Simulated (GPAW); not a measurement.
# A carbon nanotube (4, 4); a Ti atom over a ring: transmission at several levels

How well does a carbon nanotube (4, 4); a Ti atom over a ring conduct at low bias, and how far do basis and functional move the answer?

Calculated with GPAW 26.7.0; GPAW LCAO, PAW setups; Landauer transmission from Green's functions with principal layers (ASE), zero bias.

## 1. The structure

The cell holds 193 atoms: 192 C and 1 Ti. Cell: a = 13.424 Å, b = 13.424 Å, c = 29.514 Å, α = 90.0°, β = 90.0°, γ = 90.0°. Regions: left lead, 80 atoms (80 C); channel, 33 atoms (32 C and 1 Ti); right lead, 80 atoms (80 C). Vacuum lies along a and b. The structure is stacked along c, and the current runs across the ab planes.

## 2. GPAW, szp

One radial function a shell plus polarisation makes the matrices smaller; the question is what that costs.

Contents of run.py:

```python
import json
import numpy as np
from ase import Atoms
from ase.transport.calculators import TransportCalculator
from gpaw import GPAW, FermiDirac
from gpaw.lcao.tools import get_lcao_hamiltonian
from scipy.linalg import eigh

# The junction with lead layers at both ends, along the third cell vector
device = Atoms(
    ['C', 'C', 'C', 'C', 'C', 'C', 'C', 'C', 'C', 'C', 'C', 'C', 'C', 'C', 'C', 'C', 'C', 'C', 'C', 'C', 'C', 'C', 'C', 'C', 'C', 'C', 'C', 'C', 'C', 'C', 'C', 'C', 'C', 'C', 'C', 'C', 'C', 'C', 'C', 'C', 'C', 'C', 'C', 'C', 'C', 'C', 'C', 'C', 'C', 'C', 'C', 'C', 'C', 'C', 'C', 'C', 'C', 'C', 'C', 'C', 'C', 'C', 'C', 'C', 'C', 'C', 'C', 'C', 'C', 'C', 'C', 'C', 'C', 'C', 'C', 'C', 'C', 'C', 'C', 'C', 'C', 'C', 'C', 'C', 'C', 'C', 'C', 'C', 'C', 'C', 'C', 'Ti', 'C', 'C', 'C', 'C', 'C', 'C', 'C', 'C', 'C', 'C', 'C', 'C', 'C', 'C', 'C', 'C', 'C', 'C', 'C', 'C', 'C', 'C', 'C', 'C', 'C', 'C', 'C', 'C', 'C', 'C', 'C', 'C', 'C', 'C', 'C', 'C', 'C', 'C', 'C', 'C', 'C', 'C', 'C', 'C', 'C', 'C', 'C', 'C', 'C', 'C', 'C', 'C', 'C', 'C', 'C', 'C', 'C', 'C', 'C', 'C', 'C', 'C', 'C', 'C', 'C', 'C', 'C', 'C', 'C', 'C', 'C', 'C', 'C', 'C', 'C', 'C', 'C', 'C', 'C', 'C', 'C', 'C', 'C', 'C', 'C', 'C', 'C', 'C', 'C', 'C', 'C', 'C', 'C', 'C', 'C', 'C', 'C', 'C', 'C', 'C', 'C'],
    positions=[
        [4.00000, 6.71200, 0.61488],
        [4.36334, 5.35600, 0.61488],
        [5.35600, 9.06066, 0.61488],
        [6.71200, 9.42400, 0.61488],
        [6.71200, 4.00000, 0.61488],
        [8.06800, 4.36334, 0.61488],
        [9.06066, 8.06800, 0.61488],
        [9.42400, 6.71200, 0.61488],
        [4.09241, 7.41392, 1.84463],
        [4.79433, 8.62967, 1.84463],
        [4.79433, 4.79433, 1.84463],
        [6.01008, 4.09241, 1.84463],
        [7.41392, 9.33159, 1.84463],
        [8.62967, 8.62967, 1.84463],
        [8.62967, 4.79433, 1.84463],
        [9.33159, 6.01008, 1.84463],
        [4.00000, 6.71200, 3.07439],
        [4.36334, 5.35600, 3.07439],
        [5.35600, 9.06066, 3.07439],
        [6.71200, 9.42400, 3.07439],
        [6.71200, 4.00000, 3.07439],
        [8.06800, 4.36334, 3.07439],
        [9.06066, 8.06800, 3.07439],
        [9.42400, 6.71200, 3.07439],
        [4.09241, 7.41392, 4.30415],
        [4.79433, 8.62967, 4.30415],
        [4.79433, 4.79433, 4.30415],
        [6.01008, 4.09241, 4.30415],
        [7.41392, 9.33159, 4.30415],
        [8.62967, 8.62967, 4.30415],
[... 157 atom lines left out ...]
        [4.79433, 4.79433, 28.89927],
        [6.01008, 4.09241, 28.89927],
        [7.41392, 9.33159, 28.89927],
        [8.62967, 8.62967, 28.89927],
        [8.62967, 4.79433, 28.89927],
        [9.33159, 6.01008, 28.89927]],
    cell=[[13.424, 0.0, 0.0], [0.0, 13.424, 0.0], [0.0, 0.0, 29.51415]],
    pbc=True,
    magmoms=[0.0, 0.0, 0.0, 0.0, 0.0, 0.0, 0.0, 0.0, 0.0, 0.0, 0.0, 0.0, 0.0, 0.0, 0.0, 0.0, 0.0, 0.0, 0.0, 0.0, 0.0, 0.0, 0.0, 0.0, 0.0, 0.0, 0.0, 0.0, 0.0, 0.0, 0.0, 0.0, 0.0, 0.0, 0.0, 0.0, 0.0, 0.0, 0.0, 0.0, 0.0, 0.0, 0.0, 0.0, 0.0, 0.0, 0.0, 0.0, 0.0, 0.0, 0.0, 0.0, 0.0, 0.0, 0.0, 0.0, 0.0, 0.0, 0.0, 0.0, 0.0, 0.0, 0.0, 0.0, 0.0, 0.0, 0.0, 0.0, 0.0, 0.0, 0.0, 0.0, 0.0, 0.0, 0.0, 0.0, 0.0, 0.0, 0.0, 0.0, 0.0, 0.0, 0.0, 0.0, 0.0, 0.0, 0.0, 0.0, 0.0, 0.0, 0.0, 0.0, 0.0, 0.0, 0.0, 0.0, 0.0, 0.5, 0.0, 0.0, 0.0, 0.0, 0.0, 0.5, 0.0, 0.0, 0.0, 0.0, 0.5, 0.0, 0.0, 0.0, 0.0, 0.0, 0.0, 0.0, 0.0, 0.0, 0.0, 0.0, 0.0, 0.0, 0.0, 0.0, 0.0, 0.0, 0.0, 0.0, 0.0, 0.0, 0.0, 0.0, 0.0, 0.0, 0.0, 0.0, 0.0, 0.0, 0.0, 0.0, 0.0, 0.0, 0.0, 0.0, 0.0, 0.0, 0.0, 0.0, 0.0, 0.0, 0.0, 0.0, 0.0, 0.0, 0.0, 0.0, 0.0, 0.0, 0.0, 0.0, 0.0, 0.0, 0.0, 0.0, 0.0, 0.0, 0.0, 0.0, 0.0, 0.0, 0.0, 0.0, 0.0, 0.0, 0.0, 0.0, 0.0, 0.0, 0.0, 0.0, 0.0, 0.0, 0.0, 0.0, 0.0, 0.0, 0.0, 0.0, 0.0, 0.0, 0.0, 0.0, 0.0])

# One principal layer of the lead: the first 48 atoms of the device
lead = Atoms(
    ['C', 'C', 'C', 'C', 'C', 'C', 'C', 'C', 'C', 'C', 'C', 'C', 'C', 'C', 'C', 'C', 'C', 'C', 'C', 'C', 'C', 'C', 'C', 'C', 'C', 'C', 'C', 'C', 'C', 'C', 'C', 'C', 'C', 'C', 'C', 'C', 'C', 'C', 'C', 'C', 'C', 'C', 'C', 'C', 'C', 'C', 'C', 'C'],
    positions=[
        [4.00000, 6.71200, 0.61488],
        [4.36334, 5.35600, 0.61488],
        [5.35600, 9.06066, 0.61488],
        [6.71200, 9.42400, 0.61488],
        [6.71200, 4.00000, 0.61488],
        [8.06800, 4.36334, 0.61488],
        [9.06066, 8.06800, 0.61488],
        [9.42400, 6.71200, 0.61488],
        [4.09241, 7.41392, 1.84463],
        [4.79433, 8.62967, 1.84463],
        [4.79433, 4.79433, 1.84463],
        [6.01008, 4.09241, 1.84463],
        [7.41392, 9.33159, 1.84463],
        [8.62967, 8.62967, 1.84463],
        [8.62967, 4.79433, 1.84463],
        [9.33159, 6.01008, 1.84463],
        [4.00000, 6.71200, 3.07439],
        [4.36334, 5.35600, 3.07439],
        [5.35600, 9.06066, 3.07439],
        [6.71200, 9.42400, 3.07439],
        [6.71200, 4.00000, 3.07439],
        [8.06800, 4.36334, 3.07439],
        [9.06066, 8.06800, 3.07439],
        [9.42400, 6.71200, 3.07439],
        [4.09241, 7.41392, 4.30415],
        [4.79433, 8.62967, 4.30415],
        [4.79433, 4.79433, 4.30415],
        [6.01008, 4.09241, 4.30415],
        [7.41392, 9.33159, 4.30415],
        [8.62967, 8.62967, 4.30415],
        [8.62967, 4.79433, 4.30415],
        [9.33159, 6.01008, 4.30415],
        [4.00000, 6.71200, 5.53390],
        [4.36334, 5.35600, 5.53390],
        [5.35600, 9.06066, 5.53390],
        [6.71200, 9.42400, 5.53390],
        [6.71200, 4.00000, 5.53390],
        [8.06800, 4.36334, 5.53390],
        [9.06066, 8.06800, 5.53390],
        [9.42400, 6.71200, 5.53390],
        [4.09241, 7.41392, 6.76366],
        [4.79433, 8.62967, 6.76366],
        [4.79433, 4.79433, 6.76366],
        [6.01008, 4.09241, 6.76366],
        [7.41392, 9.33159, 6.76366],
        [8.62967, 8.62967, 6.76366],
        [8.62967, 4.79433, 6.76366],
        [9.33159, 6.01008, 6.76366]],
    cell=[[13.424, 0.0, 0.0], [0.0, 13.424, 0.0], [0.0, 0.0, 7.37854]],
    pbc=True,
    magmoms=[0.0, 0.0, 0.0, 0.0, 0.0, 0.0, 0.0, 0.0, 0.0, 0.0, 0.0, 0.0, 0.0, 0.0, 0.0, 0.0, 0.0, 0.0, 0.0, 0.0, 0.0, 0.0, 0.0, 0.0, 0.0, 0.0, 0.0, 0.0, 0.0, 0.0, 0.0, 0.0, 0.0, 0.0, 0.0, 0.0, 0.0, 0.0, 0.0, 0.0, 0.0, 0.0, 0.0, 0.0, 0.0, 0.0, 0.0, 0.0])

settings = dict(mode='lcao', basis='szp(dzp)', xc='PBE', h=0.2,
                occupations=FermiDirac(0.1), maxiter=250,
                mixer=dict(beta=0.05, nmaxold=8, weight=100.0),
                convergence=dict(density=0.0001))
energies = np.arange(-2, 2 + 1e-9, 0.05)
eta = 0.0001
n1, n2 = 1, 1
# k and -k transmit alike, so half of the mesh across the current serves
mesh = [(i, j) for i in range(n1) for j in range(n2) if (i, j) <= (-i % n1, -j % n2)]
weights = np.array([1 if (i, j) == (-i % n1, -j % n2) else 2 for i, j in mesh]) / (n1 * n2)

# [... helper functions left out ...]
fermi_lead = ground_state(lead, (1, 1, 15), 'lead.txt')
fermi_device = ground_state(device, (1, 1, 3), 'device.txt')
# [... loop over the mesh left out, but for ...]
        # Shift the lead onto the potential of the device's first layer
        shift = ((H[:, 0, 0] - H0[:, 0, 0]) / S0[0, 0]).real.mean()
# [...]
kT = 8.617333e-5 * 300
bias = [0.1, 0.2, 0.5, 1.0, 1.5, 2.0]
# [... integrals and printing left out ...]
```

The run is started by

```bash
> OMP_NUM_THREADS=1 OPENBLAS_NUM_THREADS=1 python run.py
```

What it wrote:

```text
basis functions: device 1744, principal layer 432
Fermi level: lead -2.5655 eV, device -2.2494 eV; lead shifted by -0.0180 eV
largest coupling past the next layer 4.11e-15 eV, largest misfit of the first layer 0.041 eV
  E-E_F (eV)   T up        T down      [channel counts left out]
    -2.000    3.3179e+00  3.3220e+00
    -1.950    2.8900e+00  2.8944e+00
    -1.900    2.3541e+00  2.3582e+00
    -1.850    2.2678e+00  2.2624e+00
    -1.800    1.4082e+00  1.4097e+00
    -1.750    9.9894e-01  9.9894e-01
    -1.700    9.9901e-01  9.9901e-01
    -1.650    1.9776e+00  1.9769e+00
    -1.600    1.9904e+00  1.9901e+00
    -1.550    1.9938e+00  1.9939e+00
    -1.500    1.9863e+00  1.9872e+00
    -1.450    1.9614e+00  1.9638e+00
    -1.400    1.9129e+00  1.9177e+00
    -1.350    1.8359e+00  1.8441e+00
    -1.300    1.7261e+00  1.7387e+00
    -1.250    1.5828e+00  1.6001e+00
[...]
1.650    5.8315e+00  5.8185e+00
     1.700    5.8670e+00  5.8560e+00
     1.750    5.8954e+00  5.8864e+00
     1.800    5.9153e+00  5.9091e+00
     1.850    5.9079e+00  5.9103e+00
     1.900    5.7420e+00  5.7947e+00
     1.950    5.0656e+00  5.1452e+00
     2.000    5.3237e+00  5.2597e+00
conductance at 300 K: 1.5364 G0 a cell; thermopower 9.4 uV/K
current from the zero-bias T(E) at 0.1 V: 11.87 uA
current from the zero-bias T(E) at 0.2 V: 23.542 uA
current from the zero-bias T(E) at 0.5 V: 55.727 uA
current from the zero-bias T(E) at 1.0 V: 106.95 uA
current from the zero-bias T(E) at 1.5 V: 155.69 uA
current from the zero-bias T(E) at 2.0 V: 208.65 uA
```

Wall time 2.1 h (1 thread of Arm Neoverse V1, shared host); peak memory 5 GiB.

This step gave:

| Property | Result |
| --- | --- |
| conductance | 1.536 G₀ |
| thermopower | 9.400 μV/K |
| largest coupling past the next principal layer | 4.11e-15 eV |
| largest misfit of the first principal layer | 0.04056 eV |
| shift that aligns the lead | -0.01804 eV |
| basis functions of the junction | 1744 |
| basis functions of a principal layer | 432 |
| transmission at the Fermi level, spin up | 1.540 |
| transmission at the Fermi level, spin down | 1.568 |

Each spin. Table of transmission, zone mean by energy, zero at the Fermi level:

```
energy (eV)  T, spin up  T, spin down
      -2.00        3.32          3.32
      -1.90        2.35          2.36
      -1.80        1.41          1.41
      -1.70       0.999         0.999
      -1.55        1.99          1.99
      -1.45        1.96          1.96
      -1.35        1.84          1.84
      -1.25        1.58          1.60
      -1.15        1.24          1.26
      -1.05        1.01          1.02
      -0.90        1.12          1.11
      -0.80        1.29          1.28
      -0.70        1.44          1.43
      -0.60        1.55          1.54
      -0.50        1.63          1.62
      -0.40        1.68          1.68
      -0.25        1.72          1.72
      -0.15        1.71          1.71
      -0.05        1.63          1.65
       0.00        1.54          1.57
       0.05        1.48          1.37
       0.15        1.09          1.15
       0.25       0.836         0.849
       0.40        1.00         0.975
       0.50        1.12          1.10
       0.60        1.14          1.13
       0.70       0.886         0.909
       0.80       0.793         0.712
       0.90        1.61          1.57
       1.05        2.97          2.98
       1.15        3.45          3.45
       1.25        5.67          5.68
       1.35        5.78          5.78
       1.45        5.77          5.76
       1.55        5.73          5.72
       1.70        5.87          5.86
       1.80        5.92          5.91
       1.90        5.74          5.79
       2.00        5.32          5.26
```

Not self-consistent under bias; the bias window is split evenly. Table of current through one cell, from the zero-bias transmission by bias:

```
bias (V)  current through one cell, from the zero-bias transmission (μA)
   0.100                                                            11.9
   0.200                                                            23.5
   0.500                                                            55.7
   1.000                                                             107
   1.500                                                             156
   2.000                                                             209
```

Transmission of the three most open eigenchannels against energy, zero at the Fermi level:

```
energy (eV)  channel 1 up  channel 2 up  channel 3 up  channel 1 down  channel 2 down  channel 3 down
    -2.0000         0.999         0.673         0.661           0.999           0.673           0.664
    -1.7500         0.999        4.4e-8        2.4e-8           0.999          4.4e-8          2.5e-8
    -1.5000         0.999         0.987       7.8e-12           0.999           0.988         7.7e-12
    -1.2500         0.999         0.584             0           0.999           0.601               0
    -1.0000         0.999       0.00396       1.6e-11           0.999         0.00154         4.2e-11
    -0.7500         0.998         0.373             0           0.998           0.363               0
    -0.5000         0.993         0.634             0           0.993           0.629               0
    -0.2500         0.964         0.757             0           0.966           0.756               0
     0.0000         0.798         0.742             0           0.807           0.760               0
     0.2500         0.832       0.00426       1.4e-11           0.833          0.0162         2.7e-12
     0.5000         0.789         0.333             0           0.793           0.311               0
     0.7500         0.522        0.0450       3.7e-10           0.507          0.0827         2.0e-10
     1.0000         0.947         0.939         0.850           0.948           0.937           0.865
     1.2500         0.997         0.984         0.972           0.997           0.985           0.971
     1.5000         0.999         0.998         0.996           0.999           0.998           0.996
     1.7500         0.999         0.999         0.998           0.999           0.999           0.998
     2.0000         0.999         0.999         0.999           0.999           0.999           0.999
```

Couplings past the next layer reach 4.1e-15 eV, small enough to drop; the matrix elements of the cell's first layer differ from the bulk lead's by up to 0.041 eV. That layer keeps its own values in the calculation, and only beyond it is the lead taken as perfect.

## 3. GPAW, sz, basis sz(dzp)

The minimal basis is the cheapest rung: no second zeta and no polarisation.

Edit run.py of step 2 so:

```diff
@@ -109,3 +109,3 @@
 
-settings = dict(mode='lcao', basis='szp(dzp)', xc='PBE', h=0.2,
+settings = dict(mode='lcao', basis='sz(dzp)', xc='PBE', h=0.2,
                 occupations=FermiDirac(0.1), maxiter=250,
```

What it wrote:

```text
basis functions: device 781, principal layer 192
Fermi level: lead -3.4172 eV, device -3.0356 eV; lead shifted by -0.0229 eV
largest coupling past the next layer 4.71e-15 eV, largest misfit of the first layer 0.047 eV
  E-E_F (eV)   T up        T down      [channel counts left out]
    -2.000    2.3627e+00  2.4927e+00
    -1.950    2.3262e+00  2.4743e+00
    -1.900    1.7050e+00  1.7864e+00
    -1.850    1.2518e+00  1.2820e+00
    -1.800    9.9884e-01  9.9896e-01
    -1.750    1.9914e+00  1.9868e+00
    -1.700    1.9933e+00  1.9871e+00
    -1.650    1.9931e+00  1.9907e+00
    -1.600    1.9851e+00  1.9944e+00
    -1.550    1.9633e+00  1.9944e+00
    -1.500    1.9236e+00  1.9887e+00
    -1.450    1.8626e+00  1.9767e+00
    -1.400    1.7775e+00  1.9579e+00
    -1.350    1.6661e+00  1.9316e+00
    -1.300    1.5296e+00  1.8968e+00
    -1.250    1.3760e+00  1.8516e+00
[...]
1.650    5.6800e+00  4.9043e+00
     1.700    5.8078e+00  5.6429e+00
     1.750    5.8850e+00  5.7230e+00
     1.800    5.9260e+00  5.7154e+00
     1.850    5.9479e+00  5.7247e+00
     1.900    5.9592e+00  5.7489e+00
     1.950    5.9645e+00  5.7764e+00
     2.000    5.9658e+00  5.7920e+00
conductance at 300 K: 1.5475 G0 a cell; thermopower 5.313 uV/K
current from the zero-bias T(E) at 0.1 V: 11.966 uA
current from the zero-bias T(E) at 0.2 V: 23.782 uA
current from the zero-bias T(E) at 0.5 V: 57.015 uA
current from the zero-bias T(E) at 1.0 V: 111.24 uA
current from the zero-bias T(E) at 1.5 V: 159.04 uA
current from the zero-bias T(E) at 2.0 V: 206.87 uA
```

It took 24 min on 1 thread; peak memory 2.8 GiB.

This step gave:

| Property | Result |
| --- | --- |
| conductance | 1.548 G₀ |
| thermopower | 5.313 μV/K |
| largest coupling past the next principal layer | 4.71e-15 eV |
| largest misfit of the first principal layer | 0.04672 eV |
| shift that aligns the lead | -0.02289 eV |
| basis functions of the junction | 781 |
| basis functions of a principal layer | 192 |
| transmission at the Fermi level, spin up | 1.406 |
| transmission at the Fermi level, spin down | 1.710 |

Each spin. Transmission, zone mean against energy, zero at the Fermi level:

```
energy (eV)  T, spin up  T, spin down
      -2.00        2.36          2.49
      -1.80       0.999         0.999
      -1.70        1.99          1.99
      -1.60        1.99          1.99
      -1.45        1.86          1.98
      -1.25        1.38          1.85
      -1.05       0.998          1.52
      -0.85        1.23          1.07
      -0.65        1.49          1.08
      -0.50        1.60          1.31
      -0.30        1.67          1.55
      -0.15        1.65          1.65
      -0.10        1.60          1.68
       0.00        1.41          1.71
       0.10        1.09          1.72
       0.30       0.896          1.63
       0.50        1.21          1.21
       0.65        1.34         0.872
       0.75        1.37         0.993
       0.85        1.32          1.30
       1.05        1.18          1.70
       1.20        1.76         0.384
       1.25        1.47         0.969
       1.45        5.00          3.87
       1.60        5.54          4.91
       1.80        5.93          5.72
       2.00        5.97          5.79
```

Not self-consistent under bias; the bias window is split evenly. The current through one cell, from the zero-bias transmission by bias:

```
bias (V)  current through one cell, from the zero-bias transmission (μA)
   0.100                                                            12.0
   0.200                                                            23.8
   0.500                                                            57.0
   1.000                                                             111
   1.500                                                             159
   2.000                                                             207
```

Transmission of the three most open eigenchannels against energy, zero at the Fermi level:

```
energy (eV)  channel 1 up  channel 2 up  channel 3 up  channel 1 down  channel 2 down  channel 3 down
     -2.000         0.999         0.576         0.418           0.999           0.593           0.460
     -1.800         0.999        2.1e-6        5.3e-8           0.999          1.7e-6          5.0e-8
     -1.600         0.999         0.986       1.5e-11           0.999           0.996         1.1e-11
     -1.400         0.999         0.779       1.1e-12           0.999           0.959               0
     -1.200         0.999         0.225             0           0.999           0.795               0
     -1.000         0.998        0.0273             0           0.999           0.404               0
     -0.800         0.996         0.310             0           0.999          0.0119               0
     -0.600         0.990         0.542             0           0.998           0.159               0
     -0.400         0.971         0.682             0           0.996           0.448               0
     -0.200         0.880        0.1000       1.1e-10           0.989           0.636               0
      0.000         0.812         0.594             0           0.969           0.741               0
      0.200         0.834        0.0153             0           0.897           0.801               0
      0.400         0.843         0.221             0           0.841           0.636               0
      0.600         0.837         0.469             0           0.865          0.0669         2.5e-12
      0.800         0.770         0.589             0           0.875           0.259         2.7e-12
      1.000         0.691        5.6e-4        4.0e-8           0.982           0.842         1.4e-11
      1.200         0.989         0.772        6.0e-9           0.277           0.107          1.5e-8
      1.400         0.992         0.742         0.693           0.993           0.692           0.681
      1.600         0.998         0.987         0.981           0.998           0.985           0.976
      1.800         0.999         0.998         0.995           0.998           0.998           0.998
      2.000         0.999         0.998         0.998           0.999           0.998           0.998
```

Site moment by element, in μB:

```
element  atoms   mean  spread (r.m.s.)   least  largest
      C    192  0.000            0.001  -0.004    0.009
     Ti      1  0.804            0.000   0.804    0.804
```

The atoms farthest from the mean of their element:

```
atom        x, y, z (Å)  site moment (μB)
 C91  4.79, 8.63, 14.14             0.009
 C94  7.41, 9.33, 14.14             0.006
 C74  4.79, 8.63, 11.68             0.006
C108  4.79, 8.63, 16.60             0.006
 C85  6.71, 9.42, 12.91            -0.004
C102  6.71, 9.42, 15.37            -0.004
C110  7.41, 9.33, 16.60             0.005
 C77  7.41, 9.33, 11.68             0.005
```

At the Fermi level the transmission is 1.41 (T, spin up) and 1.71 (T, spin down). The current reaches 207 μA at 2 V, close to what the ratio of current to bias at 0.1 V would give.

[end of part 1 of 2]

[Logs are printed without paths, hosts, clocks, repeated set-up lines and the standing remarks that a program may print on its own settings, such as how far it seeks lower states.]

[Hosts, paths, dates, database ids (printed as entryN), source tags and the programs' standing remarks are cut or masked in the printed files.]
